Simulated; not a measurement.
# In2O (model cell, started as cuprite): following an unstable mode, part 2 of 2

Wanted: the energy along a soft mode of In2O (model cell, started as cuprite) and the structure at the end.

DFT PBEsol, scalar-relativistic, plane waves, PAW.

So far, highest frequency on the path or at a solved wavevector (cm⁻¹): step 2 (the dispersion) 348. Also lowest frequency on the path (cm⁻¹): step 2 -209.

The structure was built from a prototype and need not be the compound's stable phase.

## Step 5: Energy along the mode, all amplitudes (two of the runs are shown above)

An imaginary frequency means negative curvature, so the energy should fall and then rise again as anharmonic terms take over.

Numbers from this step:

```
depth at the lowest point sampled  : 3.476 meV/atom
largest atomic shift at that point : 0.14 Å
```

Energy from the parent against largest atomic shift:

| largest atomic shift (Å) | energy from the parent (meV/atom) |
| --- | --- |
| 0.000 | 0 |
| 0.040 | -0.468 |
| 0.080 | -1.63 |
| 0.140 | -3.48 |
| 0.220 | -1.16 |
| 0.320 | 19.6 |

Displacement at unit largest shift by atom:

| atom | x (Å) | y (Å) | z (Å) | size |
| --- | --- | --- | --- | --- |
| O1 | 0.000 | 0.707 | 0.707 | 1.000 |
| O2 | 0.000 | -0.707 | -0.707 | 1.000 |
| O3 | 0.000 | 0.707 | 0.707 | 1.000 |
| O4 | 0.000 | -0.707 | -0.707 | 1.000 |
| In5 | 0.000 | 0.000 | 0.000 | 0.000 |
| In6 | 0.000 | 0.000 | 0.000 | 0.000 |
| In7 | 0.000 | -0.168 | -0.168 | 0.238 |
| In8 | 0.000 | 0.168 | 0.168 | 0.238 |
| In9 | 0.000 | -0.168 | -0.168 | 0.238 |
| In10 | 0.000 | 0.168 | 0.168 | 0.238 |
| In11 | 0.000 | 0.000 | 0.000 | 0.000 |
| In12 | 0.000 | 0.000 | 0.000 | 0.000 |

The lowest of the steps tried is at 0.14 Å, 3.48 meV/atom below the parent; the bottom of the well need not coincide with a step.

## Step 6: Relaxing from the distorted cell

Starting from the lowest point found, all atoms and the cell are let go, so that strain and other modes of the same symmetry can join in.

Input file input.yaml:

```yaml
crystal:
  lattice:
    - [-5.0239327562, 0.0, 0.0]
    - [0.0, -5.0239327562, -5.0239327562]
    - [0.0, -5.0239327562, 5.0239327562]
  atoms:
    - { symbol: O, position: [0.0, 0.9802953276, 0.0] }
    - { symbol: O, position: [0.0, 0.5197046724, 0.5] }
    - { symbol: O, position: [0.5, -0.0197046724, 0.5] }
    - { symbol: O, position: [0.5, 0.5197046724, 0.0] }
    - { symbol: In, position: [0.75, 0.25, 0.5] }
    - { symbol: In, position: [0.75, 0.75, 0.0] }
    - { symbol: In, position: [0.25, 0.0046812793, 0.25] }
    - { symbol: In, position: [0.25, 0.4953187207, 0.75] }
    - { symbol: In, position: [0.25, 0.0046812793, 0.75] }
    - { symbol: In, position: [0.25, 0.4953187207, 0.25] }
    - { symbol: In, position: [0.75, 0.75, 0.5] }
    - { symbol: In, position: [0.75, 0.25, 0.0] }
kpoints:
  mp_grid: { grid: [8, 6, 6] }
hamiltonian:
  xc: pbesol
scf:
  occupations: { method: methfessel_paxton, width: 0.2 }
output:
  forces: true
  stress: true
  eigenvalues: true
relax:
  adjacent_minimum: "off"
  f_tol: 0.002
  max_steps: 120
  cell: { stress_tol: 0.03 }
```

Launch:

```
$ dft run input.yaml --threads 8 --pin off --max-ram 14336MiB --backend cpu --events-out ev --progress --plain --runs-dir out
```

Numbers of over 12 decimals in the logs are rounded to 6 here.

What it wrote:

```text
[...]
Crystal: 12 atoms, lattice volume = 253.607 Å³
Basis set: ecut = 420 eV, 4981 PW (Γ), exchange–correlation on 72×96×96 points (8 copies of the dense FFT grid, shifted against one another)
Bands: 77, of which v1, the nominal top of the filled ones, is band 64 counted from 1 (63 counted from 0)
Symmetry: 8 space group operations
[...]
k-points: 80 of 288
[...]
SCF iter   1: F=—  HF=-46440.275931 eV  |F-HF|=—  |Δ(HF+E_count)|=         —  Δρ=1.20e-2  dr2=3.16e-1  ethr=1.77e-3  ⟨swp⟩=7.0  Hψ=22811  notcnv=0
[...]
SCF iter   8: F=-46440.204311 eV  HF=-46440.204311 eV  |F-HF|=8.67e-9  |Δ(HF+E_count)|=   3.65e-8  S|Δr|=    0.00e0  Δρ=2.47e-6  dr2=2.00e-8  ethr=7.81e-11  ⟨swp⟩=10.4  Hψ=25481  notcnv=0
SCF 1 converged in 8 iterations: F = -46440.204311 eV  dr2 = 2.00e-8
[...]
relax step   1: F+E_penalty+E_count = -46440.20431118 eV  Δ(F+E_penalty+E_count) = +0.000e0 eV  max|allowed force component| = 2.144e-1 eV/Å  Δτ_max = 0.0000 Å  P = +0.643 GPa  Ω = 253.607 Å³  (8 SCF iters, dr2 threshold 1.00e-7 eV, accepted)
Crystal: 12 atoms, lattice volume = 253.492 Å³
Basis set: ecut = 420 eV, 4989 PW (Γ), exchange–correlation on 72×96×96 points (8 copies of the dense FFT grid, shifted against one another)
[...]
SCF iter   8: F=-46440.481269 eV  HF=-46440.481269 eV  |F-HF|=5.09e-10  |Δ(HF+E_count)|=   1.59e-7  S|Δr|=    0.00e0  Δρ=5.18e-6  dr2=1.07e-7  ethr=9.37e-10  ⟨swp⟩=7.9  Hψ=23732  notcnv=0
SCF 2 converged in 8 iterations: F = -46440.481269 eV  dr2 = 1.07e-7
relax step   2: F+E_penalty+E_count = -46440.48126857 eV  Δ(F+E_penalty+E_count) = -2.770e-1 eV  max|allowed force component| = 5.299e-1 eV/Å  Δτ_max = 0.1713 Å  P = +0.408 GPa  Ω = 253.492 Å³  energy of the carried Pulay correction = +1.810e-4 eV  (8 SCF iters, dr2 threshold 1.20e-6 eV, accepted)
Crystal: 12 atoms, lattice volume = 250.917 Å³
Basis set: ecut = 420 eV, 4927 PW (Γ), exchange–correlation on 72×96×96 points (8 copies of the dense FFT grid, shifted against one another)
[...]
SCF iter   8: F=-46440.798874 eV  HF=-46440.798874 eV  |F-HF|=6.30e-8  |Δ(HF+E_count)|=   5.87e-7  S|Δr|=    0.00e0  Δρ=9.38e-6  dr2=4.03e-7  ethr=9.37e-10  ⟨swp⟩=10.1  Hψ=25733  notcnv=0
SCF 3 converged in 8 iterations: F = -46440.798874 eV  dr2 = 4.03e-7
[...]
relax step   3: F+E_penalty+E_count = -46440.79887351 eV  Δ(F+E_penalty+E_count) = -3.176e-1 eV  max|allowed force component| = 8.874e-1 eV/Å  Δτ_max = 0.1879 Å  P = +1.811 GPa  Ω = 250.917 Å³  energy of the carried Pulay correction = +4.257e-3 eV  (8 SCF iters, dr2 threshold 1.20e-6 eV, accepted)
[... from here on, the SCF cycles and remarks between the steps are left out ...]
relax step   4: F+E_penalty+E_count = -46441.39617321 eV  Δ(F+E_penalty+E_count) = -5.973e-1 eV  max|allowed force component| = 1.163e0 eV/Å  Δτ_max = 0.1950 Å  P = +1.664 GPa  Ω = 255.132 Å³  energy of the carried Pulay correction = -2.393e-3 eV  (7 SCF iters, dr2 threshold 1.20e-6 eV, accepted)
relax step   5: F+E_penalty+E_count = -46442.11336924 eV  Δ(F+E_penalty+E_count) = -7.172e-1 eV  max|allowed force component| = 2.830e-1 eV/Å  Δτ_max = 0.1948 Å  P = +0.510 GPa  Ω = 260.233 Å³  energy of the carried Pulay correction = -1.030e-2 eV  (7 SCF iters, dr2 threshold 1.20e-6 eV, accepted)
relax step   6: F+E_penalty+E_count = -46442.25073809 eV  Δ(F+E_penalty+E_count) = -1.374e-1 eV  max|allowed force component| = 7.488e-2 eV/Å  Δτ_max = 0.0535 Å  P = -0.509 GPa  Ω = 264.043 Å³  energy of the carried Pulay correction = -1.610e-2 eV  (6 SCF iters, dr2 threshold 1.20e-6 eV, accepted)
relax step   7: F+E_penalty+E_count = -46442.29432067 eV  Δ(F+E_penalty+E_count) = -4.358e-2 eV  max|allowed force component| = 2.980e-2 eV/Å  Δτ_max = 0.0760 Å  P = -0.007 GPa  Ω = 259.475 Å³  energy of the carried Pulay correction = -9.133e-3 eV  (6 SCF iters, dr2 threshold 1.20e-6 eV, accepted)
relax step   8: F+E_penalty+E_count = -46442.30443193 eV  Δ(F+E_penalty+E_count) = -1.011e-2 eV  max|allowed force component| = 2.084e-2 eV/Å  Δτ_max = 0.0242 Å  P = -0.374 GPa  Ω = 260.288 Å³  energy of the carried Pulay correction = -1.038e-2 eV  (6 SCF iters, dr2 threshold 3.43e-7 eV, accepted)
relax step   9: F+E_penalty+E_count = -46442.31624046 eV  Δ(F+E_penalty+E_count) = -1.181e-2 eV  max|allowed force component| = 1.867e-2 eV/Å  Δτ_max = 0.0447 Å  P = -0.031 GPa  Ω = 257.362 Å³  energy of the carried Pulay correction = -5.869e-3 eV  (7 SCF iters, dr2 threshold 4.86e-7 eV, accepted)
relax step  10: F+E_penalty+E_count = -46442.31685780 eV  Δ(F+E_penalty+E_count) = -6.173e-4 eV  max|allowed force component| = 2.641e-3 eV/Å  Δτ_max = 0.0033 Å  P = -0.014 GPa  Ω = 257.119 Å³  energy of the carried Pulay correction = -5.491e-3 eV  (7 SCF iters, dr2 threshold 2.18e-8 eV, accepted)
relax step  11: F+E_penalty+E_count = -46442.31708574 eV  Δ(F+E_penalty+E_count) = -2.279e-4 eV  max|allowed force component| = 2.760e-3 eV/Å  Δτ_max = 0.0022 Å  P = +0.023 GPa  Ω = 256.974 Å³  energy of the carried Pulay correction = -5.266e-3 eV  (8 SCF iters, dr2 threshold 4.36e-10 eV, accepted)
relax step  12: F+E_penalty+E_count = -46442.31701092 eV  Δ(F+E_penalty+E_count) = +7.481e-5 eV  max|allowed force component| = 2.590e-4 eV/Å  Δτ_max = 0.0010 Å  P = -0.000 GPa  Ω = 257.030 Å³  energy of the carried Pulay correction = -5.353e-3 eV  (5 SCF iters, dr2 threshold 4.36e-9 eV, accepted)
relax step  13: F+E_penalty+E_count = -46442.36197540 eV  Δ(F+E_penalty+E_count) = -4.496e-2 eV  max|allowed force component| = 1.166e-3 eV/Å  Δτ_max = 0.0000 Å  P = +0.204 GPa  Ω = 257.030 Å³  stress off target by 5.29e-1 GPa  SCF on the basis re-selected at this cell (its energy is not comparable with the rows above)  (8 SCF iters)
relax step  14: F+E_penalty+E_count = -46442.36907968 eV  Δ(F+E_penalty+E_count) = -7.104e-3 eV  max|allowed force component| = 3.367e-2 eV/Å  Δτ_max = 0.0240 Å  P = -0.064 GPa  Ω = 258.029 Å³  energy of the carried Pulay correction = -1.721e-3 eV  (7 SCF iters, dr2 threshold 7.00e-7 eV, accepted)
relax step  15: F+E_penalty+E_count = -46442.37193795 eV  Δ(F+E_penalty+E_count) = -2.858e-3 eV  max|allowed force component| = 5.663e-4 eV/Å  Δτ_max = 0.0060 Å  P = -0.001 GPa  Ω = 257.274 Å³  energy of the carried Pulay correction = -4.590e-4 eV  (7 SCF iters, dr2 threshold 8.02e-8 eV, accepted)
relax step  16: F+E_penalty+E_count = -46442.37470618 eV  Δ(F+E_penalty+E_count) = -2.768e-3 eV  max|allowed force component| = 7.427e-4 eV/Å  Δτ_max = 0.0000 Å  P = +0.009 GPa  Ω = 257.274 Å³  stress off target by 8.62e-2 GPa  SCF on the basis re-selected at this cell (its energy is not comparable with the rows above)  (6 SCF iters)
relax step  17: F+E_penalty+E_count = -46442.37570892 eV  Δ(F+E_penalty+E_count) = -1.003e-3 eV  max|allowed force component| = 1.175e-2 eV/Å  Δτ_max = 0.0091 Å  P = -0.013 GPa  Ω = 257.018 Å³  energy of the carried Pulay correction = +4.052e-4 eV  (7 SCF iters, dr2 threshold 1.86e-8 eV, accepted)
relax step  18: F+E_penalty+E_count = -46442.37568609 eV  Δ(F+E_penalty+E_count) = +2.283e-5 eV  max|allowed force component| = 7.290e-3 eV/Å  Δτ_max = 0.0024 Å  P = -0.020 GPa  Ω = 257.056 Å³  energy of the carried Pulay correction = +3.515e-4 eV  (7 SCF iters, dr2 threshold 8.62e-9 eV, accepted)
relax step  19: F+E_penalty+E_count = -46442.37593767 eV  Δ(F+E_penalty+E_count) = -2.516e-4 eV  max|allowed force component| = 2.184e-3 eV/Å  Δτ_max = 0.0018 Å  P = +0.005 GPa  Ω = 256.932 Å³  energy of the carried Pulay correction = +5.530e-4 eV  (7 SCF iters, dr2 threshold 6.66e-9 eV, accepted)
relax step  20: F+E_penalty+E_count = -46442.37593014 eV  Δ(F+E_penalty+E_count) = +7.525e-6 eV  max|allowed force component| = 9.402e-4 eV/Å  Δτ_max = 0.0008 Å  P = -0.005 GPa  Ω = 256.938 Å³  energy of the carried Pulay correction = +5.423e-4 eV  (7 SCF iters, dr2 threshold 2.98e-10 eV, accepted)
[...]
SCF iter   5: F=-46442.375531 eV  HF=-46442.375531 eV  |F-HF|=0.00e0  |Δ(HF+E_count)|=  6.55e-11  S|Δr|=    0.00e0  Δρ=5.63e-8  dr2=1.24e-11  ethr=1.00e-12  ⟨swp⟩=4.0  Hψ=18368  notcnv=0
SCF 21 converged in 5 iterations: F = -46442.375531 eV  dr2 = 1.24e-11
relax step  21: F+E_penalty+E_count = -46442.37553132 eV  Δ(F+E_penalty+E_count) = +3.988e-4 eV  max|allowed force component| = 9.191e-4 eV/Å  Δτ_max = 0.0000 Å  P = -0.005 GPa  Ω = 256.938 Å³  stress off target by 1.92e-2 GPa  SCF on the basis re-selected at this cell (its energy is not comparable with the rows above)  (5 SCF iters)
basis re-selected at this cell: Δ(F+E_penalty+E_count) = +3.988e-4 eV, ΔP = +0.000 GPa vs the last step (what re-selecting the basis moved, of the pressure what is left beyond the Pulay correction that the steps carried, after the strain that the cell walked since its last selection, with what the two solves' SCF thresholds leave and, on support functions, any second-order correction that the steps lacked; it is no m [...]
SCF converged after 5 iterations
[...]
Free energy (F): -46442.375531 eV
[...]
Internal energy: -46442.373284 eV  (E = F + TS)
E sigma→0 (E₀):  -46442.374969 eV
Entropy (-TS):   -0.002247 eV (-0.187 meV/atom)
Fermi energy:    8.737846 eV
Step filling:    the computed levels leave a gap of 0.0063 eV = 0.0 smearing widths at the electron count; against every level under it full and every level over it empty, smearing changes F+E_penalty+E_count by -1.732 meV and its σ→0 estimate by -1.170 meV
[...]
--- Forces (eV/Å), atoms counted from 1 ---
  atom   1  O     -0.00034382    -0.00091915    -0.00091915
  atom   2  O     -0.00034382     0.00091915     0.00091915
  atom   3  O      0.00034382    -0.00091915    -0.00091915
  atom   4  O      0.00034382     0.00091915     0.00091915
  atom   5  In     0.00000000     0.00000000    -0.00000000
  atom   6  In     0.00000000     0.00000000     0.00000000
  atom   7  In     0.00000000     0.00055984     0.00055984
  atom   8  In    -0.00000000    -0.00055984    -0.00055984
  atom   9  In     0.00000000     0.00055984     0.00055984
  atom  10  In     0.00000000    -0.00055984    -0.00055984
  atom  11  In     0.00000000     0.00000000    -0.00000000
  atom  12  In    -0.00000000    -0.00000000     0.00000000
  max |Σ_I F_I| component: 3.47e-18 eV/Å
--- Stress (GPa, compression-positive) ---
        0.016324       0.000000       0.000000
        0.000000      -0.015582      -0.003622
        0.000000      -0.003622      -0.015582
  P = ⅓ Tr σ = -0.0049 GPa (-0.049 kbar)
--- Band table (eV; the first three rows and the last of 80) ---
  k-point 0: bands = [... 60 lower, 6.8948, 7.1151, 7.5453, 8.1267, 8.7788, 9.8076, 10.4427, 10.6907, ... 9 higher]
  k-point 1: bands = [... 60 lower, 6.9635, 7.2200, 7.5458, 8.1498, 8.4351, 10.0576, 10.2345, 10.3993, ... 9 higher]
  k-point 2: bands = [... 60 lower, 7.1944, 7.3914, 7.4506, 7.5241, 9.1058, 9.4016, 9.4352, 10.7511, ... 9 higher]
  k-point 79: bands = [... 60 lower, 7.3240, 7.3240, 8.6998, 8.6998, 10.1922, 10.1922, 10.7876, 10.7876, ... 9 higher]
--- Relaxed structure (18 steps of the walk, 18 accepted, 3 SCFs on fresh bases) ---
  F+E_penalty+E_count = -46442.37553132 eV   max|allowed force component| = 9.191e-4 eV/Å   (the final SCF, on the basis selected at the relaxed cell)
  cell:  # Å, volume = 256.9382 Å³
    - [-5.617416, 0, 0]
    - [0, -5.040607, -5.040607]
    - [0, -4.537110, 4.537110]
  atoms:
    - { symbol: O, position: [0.082421, 0.923344, 0.0] }
    - { symbol: O, position: [0.082421, 0.576656, 0.500000] }
    - { symbol: O, position: [0.417579, -0.076656, 0.500000] }
    - { symbol: O, position: [0.417579, 0.576656, 0.0] }
    - { symbol: In, position: [0.75, 0.250000, 0.500000] }
    - { symbol: In, position: [0.75, 0.75, 0.0] }
    - { symbol: In, position: [0.25, 0.054806, 0.250000] }
    - { symbol: In, position: [0.25, 0.445194, 0.75] }
    - { symbol: In, position: [0.25, 0.054806, 0.750000] }
    - { symbol: In, position: [0.25, 0.445194, 0.25] }
    - { symbol: In, position: [0.75, 0.750000, 0.500000] }
    - { symbol: In, position: [0.75, 0.25, 0.0] }
```

Wall time 2.9 min (8 threads of Intel Xeon Platinum 8488C (Sapphire Rapids), shared host); peak memory 2.1 GiB; 22 min of CPU time.

Relaxation path:

| step | energy less that of the first step (eV) | largest force component (eV/Å) | pressure (GPa) | volume (Å³) |
| --- | --- | --- | --- | --- |
| 1 | 0.0000 | 0.2144 | 0.64 | 253.61 |
| 2 | -0.2770 | 0.5299 | 0.41 | 253.49 |
| 3 | -0.5946 | 0.8874 | 1.81 | 250.92 |
| 4 | -1.1919 | 1.1633 | 1.66 | 255.13 |
| 5 | -1.9091 | 0.2830 | 0.51 | 260.23 |
| 6 | -2.0464 | 0.0749 | -0.51 | 264.04 |
| 7 | -2.0900 | 0.0298 | -0.01 | 259.47 |
| 8 | -2.1001 | 0.0208 | -0.37 | 260.29 |
| 9 | -2.1119 | 0.0187 | -0.03 | 257.36 |
| 10 | -2.1125 | 0.0026 | -0.01 | 257.12 |
| 11 | -2.1128 | 0.0028 | 0.02 | 256.97 |
| 12 | -2.1127 | 0.0003 | 0.00 | 257.03 |
| 13* | -2.1577 | 0.0012 | 0.20 | 257.03 |
| 14 | -2.1648 | 0.0337 | -0.06 | 258.03 |
| 15 | -2.1676 | 0.0006 | 0.00 | 257.27 |
| 16* | -2.1704 | 0.0007 | 0.01 | 257.27 |
| 17 | -2.1714 | 0.0117 | -0.01 | 257.02 |
| 18 | -2.1714 | 0.0073 | -0.02 | 257.06 |
| 19 | -2.1716 | 0.0022 | 0.00 | 256.93 |
| 20 | -2.1716 | 0.0009 | -0.01 | 256.94 |
| 21* | -2.1712 | 0.0009 | 0.00 | 256.94 |

Relaxation steps marked * repeat the geometry before them on a plane-wave basis chosen anew for their cell, so energy and pressure can jump there.

Forces are held to the 8 operations that the run works with; a distortion that breaks them can't arise in this run.

| conventional cell, symmetrised | before | after | change |
| --- | --- | --- | --- |
| a (Å) | 5.024 | 5.617 | +11.8 % |
| b (Å) | 7.105 | 7.128 | +0.3 % |
| c (Å) | 7.105 | 6.416 | -9.7 % |
| volume (Å³/atom) | 21.13 | 21.41 | +1.3 % |

The atoms that moved most (Å, as changes of fractional coordinates times the final cell):

| atom | dx | dy | dz | length |
| --- | --- | --- | --- | --- |
| O2 | -0.463 | -0.287 | -0.287 | 0.616 |
| O3 | 0.463 | 0.287 | 0.287 | 0.616 |
| O4 | 0.463 | -0.287 | -0.287 | 0.616 |
| O1 | -0.463 | 0.287 | 0.287 | 0.616 |
| In9 | 0.000 | -0.253 | -0.253 | 0.357 |
| In8 | 0.000 | 0.253 | 0.253 | 0.357 |
| In7 | 0.000 | -0.253 | -0.253 | 0.357 |
| In10 | 0.000 | 0.253 | 0.253 | 0.357 |

Final coordinates:

```
O In
1.0
    -5.61742    0.00000    0.00000
     0.00000   -5.04061   -5.04061
     0.00000   -4.53711    4.53711
O In
4 8
Direct
  0.08242 0.92334 0.00000
  0.08242 0.57666 0.50000
  0.41758 0.92334 0.50000
  0.41758 0.57666 0.00000
  0.75000 0.25000 0.50000
  0.75000 0.75000 0.00000
  0.25000 0.05481 0.25000
  0.25000 0.44519 0.75000
  0.25000 0.05481 0.75000
  0.25000 0.44519 0.25000
  0.75000 0.75000 0.50000
  0.75000 0.25000 0.00000
```

This step gave:

* pressure: -0.004947 GPa
* volume per atom: 21.41 Å³

The distorted start has space group Pccm; the relaxation ends in Pccm.

## Step 7: Results

```yaml
unstable_mode_of_the_parent: q = (0, -0.5, -0.5), 152i cm⁻¹
depth_at_the_lowest_point_sampled: 3.48 meV/atom
largest_atomic_shift_at_that_point: 0.14 Å
space_group_reached_within_0p01_a: Pccm
energy_gained_over_the_parent_first_relaxation_on_the_mesh_of_the_frozen_mode: 184 meV/atom
volume_per_atom_phase_reached: 21.4 Å³
```

**Reading.** Along this mode the structure falls into Pccm, 184 meV/atom below the parent. At the parent's cell the well is 3.476 meV/atom deep on the steps tried, with its lowest point at a shift of 0.14 Å. Relaxing atoms and cell changes the gain by +180.78 meV/atom against the lowest step (energies at zero smearing). Most of the total comes from this relaxation. The modes of the phase reached were not computed on this path. Of the 6 patterns followed to their end from this parent, this one ends 205 meV/atom above the lowest, Pmma. Another end point lies within 1 meV/atom; how such a difference moves with mesh and cutoff was not tested. Each path keeps the symmetry of its pattern, so a lower phase may lie along a pattern not tried. With no gap, or one that is small against the smearing, the frequencies hang on the k mesh and the smearing, most of all near Kohn anomalies. A phonon run warned that its eigensolver left some bands unconverged in a pass. The starting cell was built on a prototype and not taken from a measurement, so the phase need not exist.

[Logs are printed without paths, hosts, clocks, repeated set-up lines and the standing remarks that a program may print on its own settings, such as how far it seeks lower states.]

[Hosts, paths, dates, database ids (printed as entryN), source tags and the programs' standing remarks are cut or masked in the printed files.]
